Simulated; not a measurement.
# Settings and their price: Be(10-11)/SrZrO3(001) interface (148 atoms)

The cell holds 148 atoms: 88 Be, 12 Sr, 12 Zr and 36 O. Cell: a = 12.965 Å, b = 8.200 Å, c = 17.901 Å, α = 90.0°, β = 90.0°, γ = 108.4°. It derives from Be and SrZrO3. Hcp Be(10-11), 4 repeat layers, 11 surface cells, strained -1.95 and +0.14 %; cubic perovskite-type SrZrO3(001), 2 layers, 6 cells, -0.00 and +0.00 %; outer planes 2.78 Å apart and 2.28 Å at the second interface of the periodic stack; not relaxed, displaced by a Gaussian of 0.02 Å. Regions: Be, 88 atoms (88 Be); SrZrO3, 60 atoms (12 Sr, 12 Zr and 36 O).

Geometry: as in the input.

Reference run: Kohn-Sham DFT, PBE, PAW (set soft_2), plane waves, cutoff 420 eV, k-mesh 2×3×1, fermi-dirac smearing of 0.1 eV.

- r.m.s. force component: 0.5306 eV/Å
- pressure: -0.177 GPa
- spacing of highest filled and lowest empty level: 0.0241 eV
- SCF cycles: 14
- time: 4.3 min on 4 threads of Intel Xeon Platinum 8488C (Sapphire Rapids), shared host

Variants, in no order:
A. cutoff 300 eV
B. cutoff 200 eV
C. functional BLYP

**Question.** Rank the variants by how far their forces lie from the reference's, least first.

A, C, B.

```csv
variant,"Δ force, r.m.s. (meV/Å)",share of r.m.s. force (%)
A. cutoff 300 eV,18.1,3.41
C. functional BLYP,52.1,9.83
B. cutoff 200 eV,148,28.0
```

[Logs are printed without paths, hosts, clocks, repeated set-up lines and the standing remarks that a program may print on its own settings, such as how far it seeks lower states.]

[Hosts, paths, dates, database ids (printed as entryN), source tags and the programs' standing remarks are cut or masked in the printed files.]
